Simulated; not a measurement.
# Ge3F2 (fluorine-terminated (110) film, 3 layers): band edges against the vacuum level

Wanted: ionisation potential and electron affinity of Ge3F2 (fluorine-terminated (110) film, 3 layers) from density functionals and G0W0.

Program: an electronic-structure code. Level of theory: density functionals and G0W0, plane waves, PAW, Coulomb interaction cut off across the vacuum. Results are calculated unless marked as measured.

Report form: the programs' logs are mostly left out.

### Step 1. The starting structure

The cell holds 10 atoms: 6 Ge and 4 F. Its edges and angles: a = 4.001 Å, b = 5.658 Å, c = 36.800 Å, α = 90.0°, β = 90.0°, γ = 90.0°. It derives from Ge. Vacuum lies along c.

The structure was relaxed with PBEsol (ions only). The runs that relaxed it are not among those shown. The Coulomb interaction is cut off across the vacuum.

### Step 2. PBEsol, 6×4×1 mesh

The cheap functional maps the bands first; the places of the edges decide which points the dearer methods must see.

This step: DFT, PBEsol, plane waves, PAW; PAW set soft_1.

input.yaml

```yaml
crystal:
  lattice:
    - [4.000810168, 0.0, 0.0]
    - [0.0, 5.658, 0.0]
    - [0.0, 0.0, 36.8]
  atoms:
    - { symbol: Ge, position: [0.0, 0.0031341128, 0.4458517281] }
    - { symbol: Ge, position: [0.0, 0.7493803981, 0.5] }
    - { symbol: Ge, position: [0.5, 0.5006196019, 0.5] }
    - { symbol: Ge, position: [0.5, 0.2468658872, 0.4458517281] }
    - { symbol: Ge, position: [0.0, 0.0031341128, 0.5541482719] }
    - { symbol: Ge, position: [0.5, 0.2468658872, 0.5541482719] }
    - { symbol: F, position: [0.0, 0.8189139309, 0.4079086255] }
    - { symbol: F, position: [0.5, 0.4310860691, 0.4079086255] }
    - { symbol: F, position: [0.0, 0.8189139309, 0.5920913745] }
    - { symbol: F, position: [0.5, 0.4310860691, 0.5920913745] }
  periodic: [true, true, false]
kpoints:
  mp_grid: { grid: [6, 4, 1] }
  band_path:
    path: [[0, 0, 0], [0.5, 0, 0], [0.5, 0.5, 0], [0, 0.5, 0], [0, 0, 0]]
    npoints: 10
hamiltonian:
  xc: pbesol
  pseudopotentials: { kind: paw, paw: { folder: soft_1 }, xc_functional: pbe }
scf:
  occupations: { method: fermi_dirac, width: 0.02 }
  n_extra_bands: 7
output:
  eigenvalues: true
  forces: true
  stress: true
  write_density: true
  write_potential: true
  elf: true
  volumetric_format: npy
```

The run is started by

```console
$ dft run input.yaml --threads 3 --pin off --max-ram 92160MiB --backend cuda --events-out ev --progress --plain --runs-dir out --devices 1 --max-vram 13GiB
```

Run time: 10 s. Hardware: 1 × NVIDIA H100 80GB HBM3 (shared by 6 runs) with 3 threads of AMD EPYC 7R13 (Zen 3), shared host; peak memory 1.4 GiB; 14 s of CPU time.

This step gave:

- filled bands: 56
- gap: 0.5809 eV
- valence top at: Γ
- conduction bottom at: k = (0.000, 0.350, 0.000)
- least direct gap: 0.9390 eV
- cell height: 36.8 Å
- thickness between outer atoms: 6.778 Å
- ionisation potential (top face): 6.789 eV
- electron affinity (top face): 6.208 eV

The gap is indirect, with the least direct gap 0.36 eV higher.

Table of planar mean of the electrostatic potential energy by height above the sheet's middle:

| height above the sheet's middle (Å) | planar mean of the electrostatic potential energy (eV) |
| --- | --- |
| -6 | -7.0e-4 |
| -5 | -0.0224 |
| -4 | -1.75 |
| -3 | -7.34 |
| -2 | -11.2 |
| -1 | -7.36 |
| 0 | -11.6 |
| 1 | -7.36 |
| 2 | -11.2 |
| 3 | -7.34 |
| 4 | -1.75 |
| 5 | -0.0224 |
| 6 | -7.0e-4 |

### Step 3. HSE06, 6×4×1 mesh

HSE06 mixes in a quarter of exact exchange at short range. Exchange couples all pairs of k points, which makes a full band path dear, so levels are read on the mesh and at chosen points.

This step: DFT, HSE06, plane waves, PAW; PAW set soft_1.

input.yaml, as its differences from that of step 2:

```diff
@@ -20,9 +20,15 @@
   band_path:
-    path: [[0, 0, 0], [0.5, 0, 0], [0.5, 0.5, 0], [0, 0.5, 0], [0, 0, 0]]
-    npoints: 10
+    path:
+      - [0.0, 0.0, 0.0]
+      - [0.5, 0.0, 0.0]
+      - [0.5, 0.5, 0.0]
+      - [0.0, 0.5, 0.0]
+      - [0.0, 0.35, 0.0]
+      - [0.0, 0.1, 0.0]
+    npoints: 1
 hamiltonian:
-  xc: pbesol
-  pseudopotentials: { kind: paw, paw: { folder: soft_1 }, xc_functional: pbe }
+  xc: hse06
+  pseudopotentials: { kind: paw, paw: { folder: soft_1 } }
 scf:
-  occupations: { method: fermi_dirac, width: 0.02 }
+  occupations: { method: fixed }
   n_extra_bands: 7
@@ -30,7 +36 @@
   eigenvalues: true
-  forces: true
-  stress: true
-  write_density: true
-  write_potential: true
-  elf: true
-  volumetric_format: npy
```

It took 87 s on 1 × NVIDIA H100 80GB HBM3 (shared by 6 runs) with 3 threads; peak memory 2.7 GiB; 2.7 min of CPU time.

This step gave:

| Quantity | Value |
| --- | --- |
| gap | 1.349 eV |
| valence top at | Γ |
| conduction bottom at | k = (0.000, 0.350, 0.000) |
| least direct gap | 1.866 eV |
| cell height | 36.8 Å |
| thickness between outer atoms | 6.778 Å |
| ionisation potential (top face) | 7.399 eV |
| electron affinity (top face) | 6.050 eV |
| exact-exchange fraction | 0.25 |

The gap stands +0.77 eV against PBEsol.

### Step 4. G0W0@PBEsol, 552 bands, 4×4×1 mesh

G0W0 replaces the xc potential by the self-energy, built once from these orbitals. Only a window of levels is corrected, while the sums run over the empty bands that the input names. This step takes PAW set soft_1 files.

This step: G0W0 on PBEsol, plane waves, PAW; PAW set soft_1.

input.yaml, as its differences from that of step 3:

```diff
@@ -18,19 +18,13 @@
 kpoints:
-  mp_grid: { grid: [6, 4, 1] }
-  band_path:
-    path:
-      - [0.0, 0.0, 0.0]
-      - [0.5, 0.0, 0.0]
-      - [0.5, 0.5, 0.0]
-      - [0.0, 0.5, 0.0]
-      - [0.0, 0.35, 0.0]
-      - [0.0, 0.1, 0.0]
-    npoints: 1
+  mp_grid: { grid: [4, 4, 1] }
 hamiltonian:
-  xc: hse06
-  pseudopotentials: { kind: paw, paw: { folder: soft_1 } }
+  xc: pbesol
+  pseudopotentials: { kind: paw, paw: { folder: soft_1 }, xc_functional: pbe }
 scf:
   occupations: { method: fixed }
-  n_extra_bands: 7
-output:
-  eigenvalues: true
+gw:
+  n_empty_bands: 496
+  ecut_chi: 41
+  qp_bands: [v3, c3]
+  qp_kpoints: band_edges
+  screening: { model: contour_deformation }
```

Wall time 53 s (1 × NVIDIA H100 80GB HBM3 (shared by 6 runs) with 3 threads); peak memory 3.4 GiB; 91 s of CPU time.

Numbers from this step:

| Item | Value |
| --- | --- |
| bands summed | 552 |
| plane waves in the screening matrix | 467 |
| G0W0 gap on the mesh | 1.237 eV |
| k of the valence top | 0, 0, 0 |
| k of the conduction bottom | 0, -0.5, 0 |
| starting gap on the mesh | 0.6067 eV |
| least direct G0W0 gap on the computed points | 1.729 eV |

The gap on the mesh goes from 0.61 eV to 1.24 eV, a correction of +0.63 eV. Between the two edge states, bare exchange in place of the xc potential would open the gap by 5.32 eV, and correlation takes back 4.69 eV. The start differs from the 0.58 eV found before because this mesh misses an edge.

### Step 5. G0W0@PBEsol, 1284 bands, 4×4×1 mesh

Another rung: the empty bands reach about as high as the screening cutoff, so the two stay in balance.

input.yaml, as its differences from that of step 4:

```diff
@@ -24,5 +24,6 @@
   occupations: { method: fixed }
+  convergence: { dr2_threshold: 1.0e-10 }
 gw:
-  n_empty_bands: 496
-  ecut_chi: 41
+  n_empty_bands: 1228
+  ecut_chi: 75.0
   qp_bands: [v3, c3]
```

Run time: 1.8 min. Hardware: 1 × NVIDIA H100 80GB HBM3 (shared by 6 runs) with 3 threads; peak memory 6.9 GiB.

Numbers from this step:

| Quantity | Value |
| --- | --- |
| bands summed | 1284 |
| plane waves in the screening matrix | 1193 |
| G0W0 gap on the mesh | 1.380 eV |
| k of the valence top | 0, 0, 0 |
| k of the conduction bottom | 0, -0.5, 0 |
| starting gap on the mesh | 0.6067 eV |
| least direct G0W0 gap on the computed points | 1.865 eV |

Against the run with 4×4×1 mesh, 496 empty bands, screening to 41 eV, PAW set soft_1 files, the gap moves by +0.14 eV.

### Step 6. Edges on one scale

Energies in eV below the vacuum level of the top face. Times are wall times on 1 × NVIDIA H100 80GB HBM3 (shared by 6 runs) with 3 threads of AMD EPYC 7R13 (Zen 3), shared host, good to a factor of about two.

| level | mesh | ionisation potential | electron affinity | difference | time |
| --- | --- | --- | --- | --- | --- |
| PBEsol | 6×4×1 | 6.79 | 6.21 | 0.58 | 10 s |
| HSE06 | 6×4×1 | 7.40 | 6.05 | 1.35 | 87 s |
| G0W0@PBEsol, 552 bands | 4×4×1 | 6.86 | 5.63 | 1.24 | 53 s |
| G0W0@PBEsol, 1284 bands | 4×4×1 | 7.14 | 5.76 | 1.38 | 1.8 min |

### Step 7. Summary of results

| Property | Result |
| --- | --- |
| PBEsol | IP 6.79 eV, EA 6.21 eV |
| HSE06 | IP 7.40 eV, EA 6.05 eV |
| G0W0@PBEsol, 1284 bands (short of the band limit) | IP 7.14 eV, EA 5.76 eV |
| estimated G0W0 limit | IP 7.36 eV, EA 5.87 eV |
| known limits | not at the basis limit; coarse mesh for a sheet; no spin-orbit coupling |

What this shows: From 552 to 1284 bands the ionisation potential grows by +0.28 eV while the gap changes by +0.14 eV. A line in one over the bands estimates limits of 7.36 eV and 5.87 eV. Absolute G0W0 levels, the valence edge above all, usually converge more slowly with bands than the gap, and all values hold for this one mesh. In a film the band edges may be surface states, so its gap need not approach the bulk's. At these cutoffs the gaps of films stand short of the band limit, often by tenths of an eV, while the trend with thickness is less touched. The mesh in the plane is coarse for a sheet; gap and any exciton binding can still move on denser ones. The many-body steps are scalar-relativistic: spin-orbit coupling is not in them.

[Paths, hosts, dates, memory and timing lines, banners, echoed tables and standing remarks are left out of the program output.]

[Logs are printed without paths, hosts, clocks, repeated set-up lines and the standing remarks that a program may print on its own settings, such as how far it seeks lower states.]

[Runs of the session that timed out or met a known fault of the program may be left out.]

[Cells called generated may have been cut or substituted from an entry of the Crystallography Open Database or the Materials Project.]

[Hosts, paths, dates, database ids (printed as entryN), source tags and the programs' standing remarks are cut or masked in the printed files.]
